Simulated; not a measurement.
# Calculated records

Some values are withheld and marked by numbers in brackets.

### Surface bands of Pd(111), 15 layers

The cell holds 15 atoms: 15 Pd. Its edges and angles: a = 2.751 Å, b = 2.751 Å, c = 49.442 Å, α = 90.0°, β = 90.0°, γ = 60.0°. Vacuum lies along c.

```
method                                                            : plane-wave DFT, PBEsol, built-in PAW (and 2 further levels or steps)
program                                                           : unnamed code
settings of one run                                               : cutoff 420 eV, 18×18×1 k-mesh, Fermi-Dirac occupations, smearing width 0.05 eV, surface Pd(111), 15 layers, PAW set soft 2
cost                                                              : 5 runs, 1.6 h in all on 4 threads of Arm Neoverse V1, shared host (the runs of this entry)
notes                                                             : The program’s warnings: xc potential rough in thin density. The in-plane lattice is held at a typed value, so part of the relaxation answers the strain against the functional’s own lattice constant. Image-potential states are missing at this level, since the potential falls off too fast in the vacuum.
work function                                                     : 5.37 eV
largest split over 2k that stays linear in k                      : 0.865 eV Å
surface-weighted level nearest the Fermi level at the zone centre : -0.0742 eV
surface-weighted level nearest the Fermi level at K               : [1]
surface-weighted level nearest the Fermi level at M               : 0.339 eV
```

Q: Give the missing entries.

[1] surface-weighted level nearest the Fermi level at K (Pd(111)): -1.20 eV. 20 levels at the symmetry points, from 3 eV under the Fermi level to 1.2 eV over it, pass the bound for weight on the outer layers; the nearest lies at -0.07 eV at Γ.

[Logs are printed without paths, hosts, clocks, repeated set-up lines and the standing remarks that a program may print on its own settings, such as how far it seeks lower states.]

[Hosts, paths, dates, database ids (printed as entryN), source tags and the programs' standing remarks are cut or masked in the printed files.]

[Maps of the electrostatic potential energy from the program leave out the sawtooth potential of an applied field or a dipole correction, so their vacuum need not be flat; planar profiles and work functions include it.]
